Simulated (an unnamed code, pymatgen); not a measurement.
**From a powder pattern to the unit cell**

Radiation: neutrons of λ = 1.622 Å. One phase. It contains Co, N and Be.

The pattern is calculated, not measured: kinematic powder neutron diffraction, constant wavelength, bound coherent scattering lengths of natural elements, Lorentz factor 1/(sin² θ cos θ), nuclear scattering alone (pymatgen; isotropic B of 1.04 Å² (Co), 1.49 Å² (N) and 2.11 Å² (Be)). Listed are lines of intensity 1 or more between 10° and 90°.

| 2θ (°) | I |
| --- | --- |
| 27.200 | 79.5 |
| 38.846 | 6.8 |
| 48.067 | 38.6 |
| 56.105 | 100.0 |
| 63.443 | 52.8 |
| 70.336 | 5.0 |
| 83.376 | 86.5 |
| 89.727 | 32.0 |

Find the lattice, the cell and the symmetry.

Take 1/d² = (2 sin θ/λ)² for each line. The values are whole multiples N of one number, 0.084064 Å⁻², so the metric is cubic with N = h² + k² + l².

| 2θ (°) | 1/d² (Å⁻²) | N | hkl | a = d√N (Å) |
| --- | --- | --- | --- | --- |
| 27.200 | 0.08407 | 1 | 100 | 3.4490 |
| 38.846 | 0.16813 | 2 | 110 | 3.4490 |
| 48.067 | 0.25219 | 3 | 111 | 3.4490 |
| 56.105 | 0.33626 | 4 | 200 | 3.4490 |
| 63.443 | 0.42032 | 5 | 210 | 3.4490 |
| 70.336 | 0.50439 | 6 | 211 | 3.4490 |
| 83.376 | 0.67251 | 8 | 220 | 3.4490 |
| 89.727 | 0.75658 | 9 | 221, 300 | 3.4490 |

Cell: a = 3.4490 Å; volume 41.0 Å³.

In the true structure no condition holds for general hkl: the lattice is primitive. The space group sets no further condition on zones or rows. Absences alone leave P23, Pm-3, P432, P-43m and Pm-3m; intensities must choose among them.

The lines alone don't give the cell's content. In the model, 1 formula unit of Be3CoN fills the cell, 8.2 Å³ a site, density 4.05 g/cm³.

Structure used (Be3CoN, Pm-3m (no. 221)):

| site | atom | x | y | z |
| --- | --- | --- | --- | --- |
| 1b | Co | 1/2 | 1/2 | 1/2 |
| 1a | N | 0 | 0 | 0 |
| 3d | Be | 0 | 0 | 1/2 |

The structure is made up (other elements in a known structure type) and was relaxed with DFT (PBE) in that symmetry; it need not be stable.

What the underlying runs cost (Be3CoN), all on 4 threads of Intel Xeon Platinum 8488C (Sapphire Rapids), shared host:

| program | run | level | atoms | k-mesh | cutoff | wall time |
| --- | --- | --- | --- | --- | --- | --- |
| pymatgen | neutron powder pattern | – | – | – | – | 1.2 s |
| unnamed code | cell relaxation | PBE, spin-polarised | 5 | 7×7×7 | 420 eV | 5.1 s |

[A formula made up here can match a known compound.]
